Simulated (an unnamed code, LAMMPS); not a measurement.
# Molecular dynamics of glassy Ca3Al2Si3O12 (120 atoms), part 2 of 2

Wanted: a short trajectory of glassy Ca3Al2Si3O12 (120 atoms) with its pair distributions.

unnamed code; Kohn-Sham DFT, PBE, PAW (set soft_2), plane waves.

The cell: 12 Al, 18 Ca, 72 O and 18 Si. The quench rate of 10 K/ps is orders of magnitude faster than experiment. The network of bonds at the start is that of the classical potential that made the cell. Sampling is at Γ alone, for a cell whose shortest periodic width is 12 Å.

So far, density (g/cm³): step 5 (distances and neighbours late in the run) 2.83.

**6. Single point at the last frame**

The last frame is solved again with fuller output, to read the electronic structure of a thermally displaced geometry.

Contents of input.yaml:

```yaml
crystal:
  lattice:
    - [11.66705, 0.0, 0.0]
    - [0.0, 11.66705, 0.0]
    - [0.0, 0.0, 11.66705]
  atoms:
    - { symbol: Al, position: [0.13552, 0.8228, 0.66733] }
    - { symbol: Al, position: [0.4017, 0.88748, 0.32213] }
    - { symbol: Al, position: [0.01912, 0.94039, 0.89716] }
    - { symbol: Al, position: [0.59944, 0.30216, 0.49064] }
    - { symbol: Al, position: [0.7576, 0.19628, 0.92137] }
    - { symbol: Al, position: [0.17589, 0.37308, 0.10574] }
    - { symbol: Al, position: [0.82965, 0.56773, 0.71441] }
    - { symbol: Al, position: [0.27171, 0.65947, 0.24115] }
    - { symbol: Al, position: [0.65374, 0.40743, 0.01731] }
    - { symbol: Al, position: [0.5225, 0.4955, 0.42389] }
    - { symbol: Al, position: [0.61932, 0.70648, 0.70735] }
    - { symbol: Al, position: [0.99226, 0.30509, 0.29015] }
    - { symbol: Ca, position: [0.28486, 0.63339, 0.51275] }
    - { symbol: Ca, position: [0.56648, 0.99539, 0.94445] }
    - { symbol: Ca, position: [0.32682, 0.95802, 0.80486] }
    - { symbol: Ca, position: [0.50999, 0.70019, 0.05182] }
    - { symbol: Ca, position: [0.0583, 0.46016, 0.62667] }
    - { symbol: Ca, position: [0.82623, 0.00347, 0.69632] }
    - { symbol: Ca, position: [0.3049, 0.2844, 0.6253] }
    - { symbol: Ca, position: [0.31862, 0.21997, 0.90558] }
    - { symbol: Ca, position: [0.85448, 0.00035, 0.12372] }
    - { symbol: Ca, position: [0.93098, 0.88903, 0.39721] }
    - { symbol: Ca, position: [0.99718, 0.40202, 0.90369] }
    - { symbol: Ca, position: [0.09695, 0.6819, 0.9168] }
    - { symbol: Ca, position: [0.02572, 0.60591, 0.23239] }
    - { symbol: Ca, position: [0.67202, 0.03906, 0.38568] }
    - { symbol: Ca, position: [0.55367, 0.43468, 0.73611] }
    - { symbol: Ca, position: [0.14569, 0.08778, 0.30248] }
    - { symbol: Ca, position: [0.82711, 0.50727, 0.37893] }
    - { symbol: Ca, position: [0.39738, 0.25742, 0.29619] }
    - { symbol: O, position: [0.33227, 0.36982, 0.11443] }
    - { symbol: O, position: [0.69558, 0.7753, 0.80494] }
    - { symbol: O, position: [0.35016, 0.74974, 0.30681] }
    - { symbol: O, position: [0.48196, 0.63953, 0.75222] }
    - { symbol: O, position: [0.28131, 0.15137, 0.50131] }
    - { symbol: O, position: [0.46634, 0.4026, 0.51763] }
    - { symbol: O, position: [0.40616, 0.0001, 0.62149] }
    - { symbol: O, position: [0.89285, 0.66623, 0.80954] }
    - { symbol: O, position: [0.81442, 0.62694, 0.19266] }
    - { symbol: O, position: [0.60506, 0.02678, 0.73979] }
    - { symbol: O, position: [0.07114, 0.91366, 0.24052] }
    - { symbol: O, position: [0.19281, 0.94612, 0.60078] }
    - { symbol: O, position: [0.8112, 0.86369, 0.26668] }
    - { symbol: O, position: [0.43926, 0.82646, 0.87648] }
    - { symbol: O, position: [0.29491, 0.64023, 0.87912] }
    - { symbol: O, position: [0.03146, 0.04453, 0.00903] }
    - { symbol: O, position: [0.20714, 0.31692, 0.31999] }
    - { symbol: O, position: [0.23256, 0.9383, 0.07375] }
    - { symbol: O, position: [0.03191, 0.41139, 0.40983] }
    - { symbol: O, position: [0.72777, 0.52839, 0.00382] }
    - { symbol: O, position: [0.57617, 0.13989, 0.53749] }
    - { symbol: O, position: [0.98436, 0.70754, 0.39233] }
    - { symbol: O, position: [0.66447, 0.30535, 0.12694] }
    - { symbol: O, position: [0.67389, 0.32604, 0.89096] }
    - { symbol: O, position: [0.77478, 0.1235, 0.23369] }
    - { symbol: O, position: [0.86356, 0.42145, 0.73546] }
    - { symbol: O, position: [0.0463, 0.40661, 0.19505] }
    - { symbol: O, position: [0.96823, 0.55972, 0.03613] }
    - { symbol: O, position: [0.68685, 0.34464, 0.63284] }
    - { symbol: O, position: [0.11943, 0.84088, 0.81039] }
    - { symbol: O, position: [0.29781, 0.77506, 0.70252] }
    - { symbol: O, position: [0.22439, 0.44588, 0.51997] }
    - { symbol: O, position: [0.02453, 0.83069, 0.02549] }
    - { symbol: O, position: [0.8175, 0.7264, 0.99175] }
    - { symbol: O, position: [0.17047, 0.72082, 0.14485] }
    - { symbol: O, position: [0.01501, 0.04347, 0.79269] }
    - { symbol: O, position: [0.21254, 0.54665, 0.32216] }
    - { symbol: O, position: [0.32674, 0.41538, 0.80787] }
    - { symbol: O, position: [0.46889, 0.44786, 0.28045] }
    - { symbol: O, position: [0.66287, 0.44045, 0.43094] }
    - { symbol: O, position: [0.91758, 0.24099, 0.97763] }
    - { symbol: O, position: [0.44712, 0.19923, 0.73527] }
    - { symbol: O, position: [0.71677, 0.08389, 0.99045] }
    - { symbol: O, position: [0.79865, 0.19177, 0.7694] }
    - { symbol: O, position: [0.60784, 0.75727, 0.57281] }
    - { symbol: O, position: [0.98194, 0.82749, 0.58684] }
    - { symbol: O, position: [0.89501, 0.58774, 0.57009] }
    - { symbol: O, position: [0.20894, 0.14186, 0.7915] }
    [... 36 atom lines left out ...]
    - { symbol: Si, position: [0.99054, 0.69469, 0.53754] }
    - { symbol: Si, position: [0.08506, 0.15707, 0.73503] }
    - { symbol: Si, position: [0.35347, 0.00591, 0.11154] }
    - { symbol: Si, position: [0.57289, 0.74861, 0.44471] }
    - { symbol: Si, position: [0.42313, 0.46772, 0.14446] }
    - { symbol: Si, position: [0.72884, 0.75311, 0.23892] }
kpoints:
  mp_grid: { grid: [1, 1, 1] }
hamiltonian:
  xc: pbe
scf:
  occupations: { method: fixed }
output:
  forces: true
  stress: true
  populations: intrinsic
  dos:
    method: { smearing: { sigma: 0.15 } }
    de: 0.1
    projected: { site_lists: { Al: [Al], Ca: [Ca], O: [O], Si: [Si] } }
  eigenvalues: true
  write_density: true
  write_potential: true
  volumetric_format: npy
  elf: true
```

Started as:

```bash
> dft run input.yaml --threads 4 --pin off --max-ram 8192MiB --backend cpu --events-out ev --progress --plain --runs-dir out
```

The job ended after 39 s (4 threads of Arm Neoverse V1, shared host; peak memory 2.3 GiB).

Read from the output:

| Item | Value |
| --- | --- |
| free energy | -91611.3393 eV |
| free energy per atom | -763.4278 eV/atom |
| SCF cycles | 9 |
| pressure | 1.401 GPa |
| r.m.s. force component | 1.31 eV/Å |
| longest force | 5.635 eV/Å |
| Fermi energy | 5.481 eV |
| gap (highest filled to lowest empty level) | 3.018 eV |

Neighbours are counted within 3.12 Å (O-Ca), 2.12 Å (O-Si), 2.38 Å (O-Al), the cutoffs taken from the dynamics.

Length of the force by element and coordination:

```csv
element,coordination,atoms,mean length of the force (eV/Å),spread,least,most
Al,all,12,2.39,1.23,0.323,5.20
Al,4,8,2.75,1.37,0.323,5.20
Al,5,4,1.68,0.220,1.48,2.03
Ca,all,18,1.16,0.437,0.417,2.16
Ca,4,2,1.39,0.209,1.18,1.59
Ca,5,1,1.64,0,1.64,1.64
Ca,6,5,1.07,0.364,0.581,1.70
Ca,7,9,1.11,0.503,0.417,2.16
Ca,8,1,1.05,0,1.05,1.05
O,all,72,1.88,0.971,0.426,4.72
O,2,10,1.83,0.705,0.901,3.16
O,3,31,1.97,1.18,0.589,4.72
O,4,30,1.83,0.802,0.426,3.78
O,5,1,1.36,0,1.36,1.36
Si,all,18,2.87,1.32,1.12,5.63
```

Intrinsic-atomic-orbital charges by element and coordination:

```csv
element,coordination,atoms,mean charge (e),spread,least,most
Al,all,12,1.23,0.0374,1.18,1.31
Al,4,8,1.25,0.0306,1.22,1.31
Al,5,4,1.20,0.0145,1.18,1.21
Ca,all,18,1.77,0.0158,1.74,1.81
Ca,4,2,1.79,0.0155,1.77,1.81
Ca,5,1,1.76,0,1.76,1.76
Ca,6,5,1.78,0.0159,1.76,1.81
Ca,7,9,1.77,0.0133,1.74,1.78
Ca,8,1,1.79,0,1.79,1.79
O,all,72,-1.05,0.101,-1.28,-0.874
O,2,10,-0.946,0.0723,-1.15,-0.874
O,3,31,-1.03,0.0823,-1.28,-0.916
O,4,30,-1.10,0.0947,-1.26,-0.981
O,5,1,-1.06,0,-1.06,-1.06
Si,all,18,1.59,0.0512,1.49,1.69
```

Density of states as counts of states in windows of 1 eV (from the Fermi level), total and the larger projections:

```
from (eV)  to (eV)  total   O p  Si p   O s
      -18      -17   52.4   0.6   5.2  39.5
      -17      -16   31.4   0.4   2.2  24.5
      -16      -15    1.7   0.0   0.1   1.4
      -15      -10    0.0   0.0   0.0   0.0
      -10       -9    1.1   0.8   0.1   0.1
       -9       -8    6.1   4.1   0.2   0.4
       -8       -7   21.0  14.3   0.8   1.4
       -7       -6   20.9  15.3   1.7   1.0
       -6       -5   43.6  33.3   4.7   1.5
       -5       -4   60.3  48.6   4.8   2.1
       -4       -3   78.0  68.4   2.5   1.5
       -3       -2   92.5  85.8   1.2   0.8
       -2       -1   77.2  73.1   0.7   0.4
       -1        0   30.7  29.4   0.2   0.1
        0        1    0.8   0.7   0.0   0.0
        1        2    0.0   0.0   0.0   0.0
        2        3    1.2   0.0   0.0   0.3
        3        4    1.3   0.1   0.0   0.2
        4        5   26.3   2.1   1.8   1.7
```

With fixed occupations the program's Fermi level is the highest filled level; weight inside the gap is the broadening of levels at its edges.

Between -26 and -18 eV lie 166 more states.

The stored curve holds about 684 of the 720 electrons; the rest, give or take the few that broadening carries across the Fermi level, lie in deeper levels below its range.

The levels nearest the highest filled one (over half full), pooled over k-points and spins:

```
level less the highest filled one (eV)  occupation
                                -0.533           2
                                -0.467           2
                                -0.395           2
                                -0.375           2
                                -0.130           2
                                     0           2
                                  3.02           0
                                  4.13           0
                                  4.27           0
                                  4.36           0
                                  4.46           0
                                  4.56           0
```

Electrostatic potential energy in the ac plane at fractional y = 0.411, with atoms of Al and Ca and O and Si within 0.2 Å of it. With pseudopotentials it is smooth inside the atoms' cores, unlike the true potential.

Ten even steps from '0' (-37 eV) to '9' (12 eV), each cell a mean:
```
457899899999999999875666899999864
015899988999999999988778999998620
005898888889999999999999999998620
257899888622699988889999999999863
889999998300399875457899999988988
999999999744799741004799998412699
888899999999998740004799998201699
755688999999999864347899998756898
511368999999999988888988999999987
532478999999999999999999999999988
877788745899995237999999999999998
999998413899981005889999999999999
778886557999996347887548999999999
102640026899999877786115998888997
102610005899999887888658998888997
778851137899999889999999998888999
999987789999996348999999999889998
878999999999995248999999999999999
411699999999887789999999999999999
300587778988754689999999999999999
866765557843432478999999999999999
999756657843566789987677899999999
999876668998988888865665799999999
888988789999999988866775789999998
```
Columns run along a (11.7 Å; values clipped at the 3rd and 97th percentile), rows up along c (11.7 Å). Atoms in or near the plane, at fractional coordinates: Al at (0.65, 0.02), Ca at (0.00, 0.90), O at (0.47, 0.52), O at (0.03, 0.41), O at (0.86, 0.74), O at (0.05, 0.20), O at (0.33, 0.81), Si at (0.18, 0.39).

ELF in the ac plane at fractional y = 0.411, with atoms of Al and Ca and O and Si within 0.2 Å of it. It is the smooth field of the valence electrons, not physical close to the nuclei.

Ten even steps from '0' (0.00) to '9' (0.85), each cell a mean:
```
862157763100001466420111110000158
996124542122100011113664200000599
996101224677641000014676310000599
862001147988984000001455200231158
100011137966993037762011014798511
000000026999971289997100027979961
000000002577630289997111027867971
366410000001000047872255314888730
899940010000002211102688621344201
799722676300158875102577620000001
133116999830389898510111100000000
332027989940399578513543100000002
998425898730279997337998620000048
868851355310025553269889720000169
868951112200001111158999500110059
876522344200146775113564101221026
221113443100379998400110035764101
677511121000279999610000147985113
978962100112237886300000025763027
967985113577642442001232001210038
999861016899972232101453100000026
355310014899972466421232100000001
000136641378632688851000110000000
000268873012102689860000111000000
```
Columns run along a (11.7 Å), rows up along c (11.7 Å). Atoms in or near the plane, at fractional coordinates: Al at (0.65, 0.02), Ca at (0.00, 0.90), O at (0.47, 0.52), O at (0.03, 0.41), O at (0.86, 0.74), O at (0.05, 0.20), O at (0.33, 0.81), Si at (0.18, 0.39).

Mean intrinsic-atomic-orbital charges: Al +1.23, Ca +1.77, O -1.05, Si +1.59 e.

The surroundings of O84, which has 2 bonded neighbours where the commonest count for O is 3, nearest first, numbered as they follow in the input and with coordinates relative to it.

| atom | x | y | z | distance (Å) | bonds | intrinsic-atomic-orbital charge (e) | Fx | Fy | Fz (eV/Å) |
| --- | --- | --- | --- | --- | --- | --- | --- | --- | --- |
| O84 | 0.00 | 0.00 | 0.00 | 0.00 | 2 | -0.96 | 0.93 | -0.69 | -0.69 |
| Si117 | -1.06 | 0.80 | -0.88 | 1.59 | 4 | 1.55 | -3.87 | 2.56 | -0.54 |
| Al2 | -0.50 | -0.58 | 1.58 | 1.76 | 4 | 1.29 | -0.29 | -0.12 | -0.06 |
| O96 | -1.56 | 2.04 | 0.11 | 2.57 | 3 | -1.21 | 0.66 | 0.13 | -0.45 |
| O91 | 1.18 | -0.78 | 2.26 | 2.67 | 3 | -0.96 | -0.46 | -0.29 | 0.88 |
| O48 | -2.48 | 0.01 | -1.32 | 2.80 | 2 | -0.92 | -1.24 | -1.97 | 0.89 |
| O33 | -1.10 | -2.19 | 1.40 | 2.83 | 3 | -1.02 | 1.25 | 2.94 | 2.79 |
| O90 | 2.19 | -1.74 | -0.48 | 2.84 | 2 | -1.15 | 1.00 | -0.70 | 0.84 |
| O98 | -0.68 | 1.36 | -2.40 | 2.84 | 4 | -1.24 | 1.30 | -0.35 | 0.44 |
| O87 | -1.65 | 0.46 | 2.45 | 2.99 | 3 | -0.96 | 1.12 | -1.93 | 0.03 |

The column of bonds counts only the pairs O-Ca within 3.12 Å, O-Si within 2.12 Å, O-Al within 2.38 Å; other neighbours, such as metal atoms beside each other in a compound, aren't counted, and periodic images can show an atom twice.

**7. Summary of results**

| Quantity | Value |
| --- | --- |
| mean temperature, second half | 872.3 K |
| temperature swing, second half | 44.67 K |
| free energy per atom | -763.4278 eV/atom |
| pressure | 1.401 GPa |
| r.m.s. force component | 1.31 eV/Å |
| gap (highest filled to lowest empty level) | 3.018 eV |
| wall time of the 3 DFT runs | 49 min |

What this shows: Over the second half of 178 fs the temperature averages 872 K with swings of 45 K r.m.s. The count of bonds goes from 236 in the first frame to 238 in the last, by one set of cutoffs: 6 pairs passed out of them and 8 came within. The run spans 0.18 ps, too short for its means to be equilibrium values. With the cutoffs above, 67 % of Al atoms have 4, 50 % of Ca atoms have 7, 43 % of O atoms have 3 and all Si atoms have 4 bonded neighbours. 72 % of the oxygens bridge two formers (Si and Al) and 28 % are non-bridging. Filled and empty levels are parted by 3.02 eV (at Γ alone); a semilocal functional tends to put such gaps too low. In a disordered cell it changes from sample to sample, and tail or defect levels can set it.

**Limits.** The network of bonds at the start is that of the classical potential that made the cell; in DFT 6 of its 236 bonded pairs passed out of the cutoffs and 8 came within them. The pressure of a single frame lacks the kinetic term, about 0.91 GPa here.

[Logs are printed without paths, hosts, clocks, repeated set-up lines and the standing remarks that a program may print on its own settings, such as how far it seeks lower states.]

[Hosts, paths, dates, database ids (printed as entryN), source tags and the programs' standing remarks are cut or masked in the printed files.]
